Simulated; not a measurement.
# InS/InS (GaSe type multilayer): the gap up the ladder of methods

Wanted: a ladder of band gaps for InS/InS (GaSe type multilayer), cheapest first.

Program: an electronic-structure code. Level of theory: density functionals, hybrids and G0W0, plane waves, PAW. Results are calculated unless marked as measured.

## Step 1: Set-up

The cell holds 8 atoms: 4 In and 4 S. Its edges and angles: a = 3.879 Å, b = 3.879 Å, c = 49.800 Å, α = 90.0°, β = 90.0°, γ = 120.0°. Regions: layer 1 (InS), 4 atoms (2 In and 2 S); layer 2 (InS), 4 atoms (2 In and 2 S). Vacuum lies along c.

The structure was relaxed with PBE-D3(BJ). At the settings of the band run the largest force is still 0.07 eV/Å. The runs that relaxed it are not among those shown. The Coulomb interaction is cut off across the vacuum.

## Step 2: PBE on the 6×6×1 mesh

Levels along a band path, at the cheap level, show where the edges lie and whether the meshes to come will hold them.

This step: DFT, PBE, plane waves, PAW; PAW set soft_1.

The input, input.yaml:

```yaml
crystal:
  lattice:
    - [3.8785690487, 0.0, 0.0]
    - [-1.9392845244, 3.3589393265, 0.0]
    - [0.0, 0.0, 49.8]
  atoms:
    - { symbol: In, position: [0.3333333333, 0.6666666667, 0.4467354628] }
    - { symbol: In, position: [0.3333333333, 0.6666666667, 0.390549983] }
    - { symbol: S, position: [0.6666666667, 0.3333333333, 0.470502757] }
    - { symbol: S, position: [0.6666666667, 0.3333333333, 0.3666339548] }
    - { symbol: In, position: [0.6666666667, 0.3333333333, 0.609450017] }
    - { symbol: In, position: [0.6666666667, 0.3333333333, 0.5532645372] }
    - { symbol: S, position: [0.3333333333, 0.6666666667, 0.6333660452] }
    - { symbol: S, position: [0.3333333333, 0.6666666667, 0.529497243] }
  periodic: [true, true, false]
kpoints:
  mp_grid: { grid: [6, 6, 1] }
  band_path:
    path:
      - [0, 0, 0]
      - [0.5, 0, 0]
      - [0.3333333333333, 0.3333333333333, 0]
      - [0, 0, 0]
    npoints: 10
hamiltonian:
  xc: pbe
  pseudopotentials: { kind: paw, paw: { folder: soft_1 } }
scf:
  occupations: { method: fermi_dirac, width: 0.02 }
  n_extra_bands: 6
output:
  eigenvalues: true
  forces: true
  stress: true
  write_density: true
  write_potential: true
  elf: true
  volumetric_format: npy
```

On the command line:

```sh
> dft run input.yaml --threads 8 --pin off --max-ram 17510MiB --backend cpu --events-out ev --progress --plain --runs-dir out
```

Numbers of over 12 decimals in the logs are rounded to 6 here.

Output:

```text
scf.n_extra_bands = 6 over 38 filled bands (N_el = 76.0): the run solves 44 bands
Engine: dft, aarch64-unknown-linux-gnu
Pseudopotentials: kind: paw
Pseudopotential: In, paw, valence charge 13, recommended cutoff 420 eV (normal), soft_1/In.paw
Pseudopotential: S, paw, valence charge 6, recommended cutoff 420 eV (normal), soft_1/S.paw
Functional definition: PBE
  parameter kappa = 0.804
  parameter beta = 0.066725
  exchange = pbe_x(kappa = kappa, mu = beta*pi^2/3)
  correlation = pbe_c(beta = beta)
Crystal: 8 atoms, lattice volume = 648.788 Å³
Basis set: ecut = 420 eV, 12815 PW (Γ), exchange–correlation on 54×54×720 points (8 copies of the dense FFT grid, shifted against one another)
Bands: 44, of which v1, the nominal top of the filled ones, is band 38 counted from 1 (37 counted from 0)
Symmetry: 12 space group operations
Space group: P-3m1 (ITA 164), of the structure as read, at distance tolerance 8.7e-5 Å
k-points: 7 of 36
Non-local potential: In, projectors of the file, l = 0: 2, l = 1: 2, l = 2: 2, l = 3: 1
Non-local potential: S, projectors of the file, l = 0: 2, l = 1: 2, l = 2: 1
PAW form: soft (Blöchl's): semilocal exchange-correlation on the pseudo side does not see the compensation charge
PAW one-centre angular grid: In, 590 points (default); XC on 64 Gauss nodes
PAW one-centre angular grid: S, 110 points (default); XC on 64 Gauss nodes
Initial density: superposition of atomic densities (neutral atoms: chi_scale 0, normalization atom)
Initial wavefunctions: pseudopotential atomic-orbital guess
Functional: x = pbe(κ = 0.804, μ = 0.219515), c = pbe(β = 0.066725)
SCF iter   1: F=—  HF=-26005.725623 eV  |F-HF|=—  |Δ(HF+E_count)|=         —  Δρ=2.19e-2  dr2=6.56e0  ethr=3.10e-3  ⟨swp⟩=13.3  Hψ=2009  notcnv=0
preconditioner: auto → Resta (q_TF=auto, 1.908 Å⁻¹)  ε∞=2.0  [insulator: Δε(μ)=1.673 eV  Ē_g=12.651 eV  σ=0.020 eV  W_gap=1.00  n_scr=60 (ndim 8)  ℏωp=12.7 eV  f_vac=0.659  D(μ)=0.00/eV (n_scr^D=0)  ε∞_Penn≈2.0  vacuum switching on, ρ_ref=1.2e-2 e/Å³]
SCF iter   2: F=—  HF=-26004.254574 eV  |F-HF|=—  |Δ(HF+E_count)|=    1.47e0  Δρ=1.05e-2  dr2=1.20e0  ethr=3.10e-3  ⟨swp⟩=5.0  Hψ=837  notcnv=0  defer=14
SCF iter   3: F=—  HF=-26004.099225 eV  |F-HF|=—  |Δ(HF+E_count)|=   1.55e-1  Δρ=5.46e-3  dr2=1.89e-1  ethr=1.57e-3  ⟨swp⟩=4.4  Hψ=674  notcnv=0  defer=14
SCF iter   4: F=—  HF=-26004.097760 eV  |F-HF|=—  |Δ(HF+E_count)|=   1.47e-3  Δρ=2.26e-3  dr2=5.37e-2  ethr=2.49e-4  ⟨swp⟩=3.0  Hψ=517  notcnv=0  defer=14
SCF iter   5: F=—  HF=-26004.103538 eV  |F-HF|=—  |Δ(HF+E_count)|=   5.78e-3  Δρ=1.14e-3  dr2=8.43e-2  ethr=7.06e-5  ⟨swp⟩=4.4  Hψ=632  notcnv=0  defer=14
SCF iter   6: F=—  HF=-26004.094787 eV  |F-HF|=—  |Δ(HF+E_count)|=   8.75e-3  Δρ=2.81e-4  dr2=1.59e-3  ethr=7.06e-5  ⟨swp⟩=3.4  Hψ=406  notcnv=0  defer=14
SCF iter   7: F=—  HF=-26004.095454 eV  |F-HF|=—  |Δ(HF+E_count)|=   6.68e-4  Δρ=2.18e-4  dr2=8.45e-4  ethr=2.09e-6  ⟨swp⟩=3.4  Hψ=850  notcnv=0  defer=14
SCF iter   8: F=—  HF=-26004.095349 eV  |F-HF|=—  |Δ(HF+E_count)|=   1.05e-4  Δρ=1.47e-4  dr2=4.34e-4  ethr=1.11e-6  ⟨swp⟩=1.4  Hψ=332  notcnv=0  defer=14
SCF iter   9: F=—  HF=-26004.095293 eV  |F-HF|=—  |Δ(HF+E_count)|=   5.59e-5  Δρ=2.44e-5  dr2=9.76e-6  ethr=5.71e-7  ⟨swp⟩=2.6  Hψ=585  notcnv=0  defer=14
SCF iter  10: F=—  HF=-26004.095283 eV  |F-HF|=—  |Δ(HF+E_count)|=   1.02e-5  Δρ=5.66e-6  dr2=4.94e-7  ethr=1.28e-8  ⟨swp⟩=3.3  Hψ=779  notcnv=0  defer=14
SCF iter  11: F=-26004.095283 eV  HF=-26004.095283 eV  |F-HF|=4.43e-8  |Δ(HF+E_count)|=   1.21e-7  Δρ=2.00e-6  dr2=6.17e-8  ethr=1.32e-10  ⟨swp⟩=28.6  Hψ=3836  notcnv=0
SCF 1 converged in 11 iterations: F = -26004.095283 eV  dr2 = 6.17e-8
[...]
NSCF: frozen V_eff on 31 k-points
SCF converged after 11 iterations
Free energy (F): -26004.095283 eV
Harris-Foulkes:  -26004.095283 eV  (|F-HF|=4.43e-8)
Internal energy: -26004.095283 eV  (E = F + TS)
E sigma→0 (E₀):  -26004.095283 eV
Fermi energy:    -5.424372 eV
--- Per-component energies (eV) ---
  E_band       = -1194.263379
  E_kinetic    = 1293.930475
  E_local      = -297725.712629  (includes V_loc(G=0)·N_el)
  E_nonlocal   = 1447.255030
  E_hartree    = 147812.605511
  E_xc         = -924.422770
  E_vxc        = -684.439545  (∫ρ·V_xc dr)
  E_paw        = -19273.671591  (= ΣΔE_a)
  E_vpaw       = -1150.465965  (= ΣTr[D̂ρ^β])
  E_aug_tail   = 0.000585  (compensation charges beyond the density's cutoff)
  E_ewald      = 141365.920107
  E_smearing   = -0.000000  (= −TS)
  E_closure    = -0.000000  (closes the sum)
  Σ components = -26004.095283   (vs F -26004.095283, Δ=0.00e0)
--- Forces (eV/Å), atoms counted from 1 ---
  atom   1  In    -0.00000000    -0.00000000    -0.00790460
  atom   2  In     0.00000000    -0.00000000    -0.06788378
  atom   3  S     -0.00000000     0.00000000    -0.01584709
  atom   4  S      0.00000000     0.00000000    -0.07270888
  atom   5  In     0.00000000     0.00000000     0.06788378
  atom   6  In     0.00000000     0.00000000     0.00790460
  atom   7  S     -0.00000000    -0.00000000     0.07270888
  atom   8  S      0.00000000    -0.00000000     0.01584709
  max |Σ_I F_I| component: 2.08e-17 eV/Å
--- 2D stress c σ (N/m, compression-positive) ---
        2.582307      -0.000000       0.000000
       -0.000000       2.582307       0.000000
        0.000000       0.000000       0.000000
  P = ½ c Tr σ = 2.5823 N/m
--- Band table (eV; the first three rows and the last of 7) ---
  k-point 0: bands = [... 34 lower, -7.0532, -7.0532, -6.8132, -6.1533, -4.7335, -4.1851, -3.1717, -3.0871, ... 2 higher]
  k-point 1: bands = [... 34 lower, -7.3568, -7.2942, -6.5514, -6.1543, -3.7968, -3.5717, -2.5451, -2.3974, ... 2 higher]
  k-point 2: bands = [... 34 lower, -7.8168, -7.7298, -6.7239, -6.6327, -3.7974, -3.5594, -3.4835, -3.3468, ... 2 higher]
  k-point 6: bands = [... 34 lower, -7.8590, -7.8590, -7.2214, -7.2214, -3.8141, -3.5634, -2.8782, -2.8782, ... 2 higher]
```

Run time: 6.4 s. Hardware: 8 threads of Arm Neoverse V2, shared host; peak memory 1.5 GiB.

Numbers from this step:

| Quantity | Value |
| --- | --- |
| filled bands | 38 |
| gap | 1.384 eV |
| valence top at | k = (0.100, 0.000, 0.000) |
| conduction bottom at | Γ |
| least direct gap | 1.420 eV |
| cell height | 49.80 Å |
| thickness between outer atoms | 13.28 Å |
| ionisation potential (top face) | 6.117 eV |
| electron affinity (top face) | 4.733 eV |

The gap is indirect, with the least direct gap 0.04 eV higher.

## Step 3: PBE+SOC on the 6×6×1 mesh

The many-body steps leave out spin-orbit coupling, so its effect is taken from a two-component run, with twice the bands.

This step: DFT, PBE with spin-orbit coupling, plane waves, PAW; PAW set soft_1.

input.yaml, as its differences from that of step 2:

```diff
@@ -19,13 +19,16 @@
     path:
-      - [0, 0, 0]
-      - [0.5, 0, 0]
-      - [0.3333333333333, 0.3333333333333, 0]
-      - [0, 0, 0]
-    npoints: 10
+      - [0.0, 0.0, 0.0]
+      - [0.5, 0.0, 0.0]
+      - [0.3333333333, 0.3333333333, 0.0]
+      - [0.1, 0.0, 0.0]
+    npoints: 1
 hamiltonian:
   xc: pbe
-  pseudopotentials: { kind: paw, paw: { folder: soft_1 } }
+  pseudopotentials: { kind: paw_fr, paw: { folder: soft_1 } }
 scf:
-  occupations: { method: fermi_dirac, width: 0.02 }
-  n_extra_bands: 6
+  occupations: { method: fixed }
+  n_extra_bands: 12
+magnetization:
+  noncollinear: true
+  spin_orbit: true
 output:
```

Output:

```text
[...]
non-collinear run that drives no moment, with spin-orbit: no starting moment large enough to seed its density (crystal.atoms[].spin), no starting occupations that ask for one, no magnetisation constraint and no magnetic field, so the semilocal B_xc is pinned to zero
Crystal: 8 atoms, lattice volume = 648.788 Å³
Basis set: ecut = 420 eV, 12815 PW (Γ), exchange–correlation on 54×54×720 points (8 copies of the dense FFT grid, shifted against one another)
Bands: 88, of which v1, the nominal top of the filled ones, is band 76 counted from 1 (75 counted from 0)
Symmetry: 12 space group operations + 12 with time reversal
[...]
k-points: 7 of 36
Projection manifold: j_resolved (fully-relativistic pseudo-atomic orbitals)
[...]
atom   4  S     -0.00000000    -0.00000000    -0.06643521
  atom   5  In     0.00000000    -0.00000000     0.06373571
  atom   6  In     0.00000000     0.00000000     0.01197688
  atom   7  S      0.00000000    -0.00000000     0.06643521
  atom   8  S     -0.00000000    -0.00000000     0.02223079
  max |Σ_I F_I| component: 9.25e-18 eV/Å
--- 2D stress c σ (N/m, compression-positive) ---
        2.491295      -0.000000       0.000000
       -0.000000       2.491295       0.000000
        0.000000       0.000000       0.000000
  P = ½ c Tr σ = 2.4913 N/m
--- Band table (eV; the first three rows and the last of 7) ---
  k-point 0: bands = [... 72 lower, -6.8035, -6.8035, -6.1487, -6.1487, -4.7292, -4.7292, -4.1818, -4.1818, ... 8 higher]
  k-point 1: bands = [... 72 lower, -6.5483, -6.5483, -6.1522, -6.1522, -3.7923, -3.7923, -3.5675, -3.5675, ... 8 higher]
  k-point 2: bands = [... 72 lower, -6.7212, -6.7212, -6.6307, -6.6307, -3.7976, -3.7976, -3.5563, -3.5563, ... 8 higher]
  k-point 6: bands = [... 72 lower, -7.2320, -7.2320, -7.2081, -7.2081, -3.8157, -3.8157, -3.5529, -3.5529, ... 8 higher]
[key lines of the parts left out:]
SCF converged after 11 iterations
Magnetization: |M| = 0.0000 μB,  M = (+0.0000, +0.0000, +0.0000) μB
Free energy (F): -26011.791066 eV
Fermi energy:    -6.148651 eV
```

Run time: 29 s. Hardware: 8 threads; peak memory 4.5 GiB.

This step gave:

* gap: 1.385 eV
* valence top at: k = (0.100, 0.000, 0.000)
* conduction bottom at: Γ
* least direct gap: 1.419 eV
* cell height: 49.80 Å
* thickness between outer atoms: 13.28 Å
* ionisation potential (top face): 6.114 eV
* electron affinity (top face): 4.729 eV

The gap is that of PBE.

## Step 4: HSE06 on the 3×3×1 mesh

The screened hybrid is the usual rung above semilocal functionals: a quarter of exact exchange, cut off beyond a few ångström.

This step: DFT, HSE06, plane waves, PAW; PAW set soft_1.

input.yaml, as its differences from that of step 3:

```diff
@@ -16,3 +16,3 @@
 kpoints:
-  mp_grid: { grid: [6, 6, 1] }
+  mp_grid: { grid: [3, 3, 1] }
   band_path:
@@ -25,14 +25,9 @@
 hamiltonian:
-  xc: pbe
-  pseudopotentials: { kind: paw_fr, paw: { folder: soft_1 } }
+  xc: hse06
+  pseudopotentials: { kind: paw, paw: { folder: soft_1 } }
 scf:
   occupations: { method: fixed }
-  n_extra_bands: 12
-magnetization:
-  noncollinear: true
-  spin_orbit: true
+  n_extra_bands: 6
 output:
   eigenvalues: true
-  forces: true
-  stress: true
   write_density: true
```

Output:

```text
[...]
exact exchange: scf.exx.singularity resolves to wigner_seitz, which cuts the screened interaction at the faces of the exchange supercell's Wigner-Seitz cell, so that each pair interacts once, at the shortest of its separations (the periodic images that this leaves out come, for a point-like exchange hole, to about 0.001 eV on a filled level). The cut falls within the interaction's reach, and what an exchange supercel [...]
[...]
Internal energy: -26021.785460 eV  (E = F + TS)
E sigma→0 (E₀):  -26021.785460 eV
Fermi energy:    -6.625194 eV
[...]
--- Band table (eV) ---
  k-point 0: bands = [... 34 lower, -7.7056, -7.7056, -7.3291, -6.6252, -4.4004, -3.8508, -2.7801, -2.7078, ... 2 higher]
  k-point 1: bands = [... 34 lower, -8.5402, -8.4436, -7.2794, -7.1851, -3.6022, -3.3013, -3.1306, -2.9274, ... 2 higher]
  k-point 2: bands = [... 34 lower, -8.6101, -8.6101, -7.8045, -7.8045, -3.7024, -3.4436, -2.4383, -2.4383, ... 2 higher]
  the weakly bound empty levels are not read free of the cell's end (exact_exchange)
[key lines of the parts left out:]
Free energy (F): -26021.785460 eV
```

Wall time 60 s (8 threads); peak memory 6.1 GiB.

This step gave:

- gap: 2.210 eV
- valence top at: k = (0.100, 0.000, 0.000)
- conduction bottom at: Γ
- least direct gap: 2.225 eV
- ionisation potential (top face): 6.610 eV
- electron affinity (top face): 4.400 eV

The gap stands +0.83 eV against PBE.

## Step 5: G0W0@PBE, 6×6×1 mesh, 520 empty bands, screening to 50 eV, PAW set soft_1 files

Now the one-shot GW correction: screening in the RPA, then the self-energy of the levels asked for. This step takes PAW set soft_1 files.

This step: G0W0 on PBE, plane waves, PAW; PAW set soft_1.

input.yaml, as its differences from that of step 4:

```diff
@@ -16,12 +16,5 @@
 kpoints:
-  mp_grid: { grid: [3, 3, 1] }
-  band_path:
-    path:
-      - [0.0, 0.0, 0.0]
-      - [0.5, 0.0, 0.0]
-      - [0.3333333333, 0.3333333333, 0.0]
-      - [0.1, 0.0, 0.0]
-    npoints: 1
+  mp_grid: { grid: [6, 6, 1] }
 hamiltonian:
-  xc: hse06
+  xc: pbe
   pseudopotentials: { kind: paw, paw: { folder: soft_1 } }
@@ -29,8 +22,8 @@
   occupations: { method: fixed }
-  n_extra_bands: 6
-output:
-  eigenvalues: true
-  write_density: true
-  write_potential: true
-  elf: true
-  volumetric_format: npy
+  convergence: { dr2_threshold: 1.0e-10 }
+gw:
+  n_empty_bands: 520
+  ecut_chi: 50.0
+  qp_bands: [v2, c2]
+  qp_kpoints: band_edges
+  screening: { model: contour_deformation }
```

Output:

```text
[...]
Crystal: 8 atoms, lattice volume = 648.788 Å³
Basis set: ecut = 420 eV, 12815 PW (Γ)
Bands: 46, of which v1, the nominal top of the filled ones, is band 38 counted from 1 (37 counted from 0)
[... 1 set-up line as in the run before ...]
[...]
k-points: 7 of 36
[...]
1    40     -3.5717   -10.7255    -3.2183   -14.7898  0.7655    -2.7105    -2.7256  root
[...]
6    37     -7.2214   -15.4871     1.5863   -13.3777  0.7577    -7.7504    -7.7445  root
     6    38     -7.2214   -15.4871     1.5863   -13.3777  0.7577    -7.7504    -7.7445  root
     6    39     -3.8141    -7.0169    -3.0807   -10.4854  0.7838    -3.4235    -3.4262  root
     6    40     -3.5633    -7.4112    -3.1211   -10.9632  0.7780    -3.1286    -3.1324  root
[key lines of the parts left out:]
SCF converged after 15 iterations
Free energy (F): -26004.095426 eV
Fermi energy:    -6.153199 eV
```

It took 3.1 min on 8 threads; peak memory 8.9 GiB.

This step gave:

- bands summed: 558
- plane waves in the screening matrix: 501
- G0W0 gap on the mesh: 2.377 eV
- k of the valence top: 0, 0, 0
- k of the conduction bottom: 0, 0, 0
- starting gap on the mesh: 1.420 eV
- least direct G0W0 gap on the computed points: 2.377 eV

The gap on the mesh goes from 1.42 eV to 2.38 eV, a correction of +0.96 eV. Between the two edge states, bare exchange in place of the xc potential would open the gap by 5.33 eV, and correlation takes back 4.38 eV. The start differs from the 1.38 eV found before because this mesh misses an edge.

## Step 6: The ladder

Times are wall times on 8 threads of Arm Neoverse V2, shared host, good to a factor of about two. G0W0 rows are gaps on the mesh, lowered by the amount that the mesh misses the start's edges, a rough step that assumes the same correction there, and left as they are where G0W0 moved an edge. Each GW time includes its own self-consistent start, and the row with a band path holds that path's cost.

```
   level   mesh  empty bands, cutoff  gap (eV)  least direct gap (eV)     time
     PBE  6×6×1                    -      1.38                   1.42    6.4 s
 PBE+SOC  6×6×1                    -      1.39                   1.42     29 s
   HSE06  3×3×1                    -      2.21                   2.22     60 s
G0W0@PBE  6×6×1           520, 50 eV      2.34                      -  3.1 min
```

## Step 7: Summary of results

| Quantity | Value |
| --- | --- |
| PBE | 1.38 eV |
| PBE+SOC | 1.39 eV |
| HSE06 | 2.21 eV |
| G0W0@PBE | 2.34 eV (558 bands) |
| how G0W0 is read | gap on the mesh, lowered by the amount that the mesh misses the start's edges, a rough step that assumes the same correction there |
| known limits | not at the basis limit; coarse mesh for a sheet; no spin-orbit coupling |

In words: The lowest rung within 0.25 eV of G0W0@PBE is HSE06 (2.21 eV). Of the functionals, HSE06 lies nearest G0W0@PBE (−0.13 eV), at 0.32 times its time. Spin-orbit coupling changes the PBE gap by +0.001 eV; only rows marked SOC hold it. Bands and cutoff are finite, so the gap is not at the basis limit. The miss can reach some tenths of an eV and take either sign; the mesh is an error of its own. The mesh in the plane is coarse for a sheet; gap and any exciton binding can still move on denser ones.

[Paths, hosts, dates, memory and timing lines, banners, echoed tables and standing remarks are left out of the program output.]

[Logs are printed without paths, hosts, clocks, repeated set-up lines and the standing remarks that a program may print on its own settings, such as how far it seeks lower states.]

[Runs of the session that timed out or met a known fault of the program may be left out.]

[Cells called generated may have been cut or substituted from an entry of the Crystallography Open Database or the Materials Project.]

[Hosts, paths, dates, database ids (printed as entryN), source tags and the programs' standing remarks are cut or masked in the printed files.]
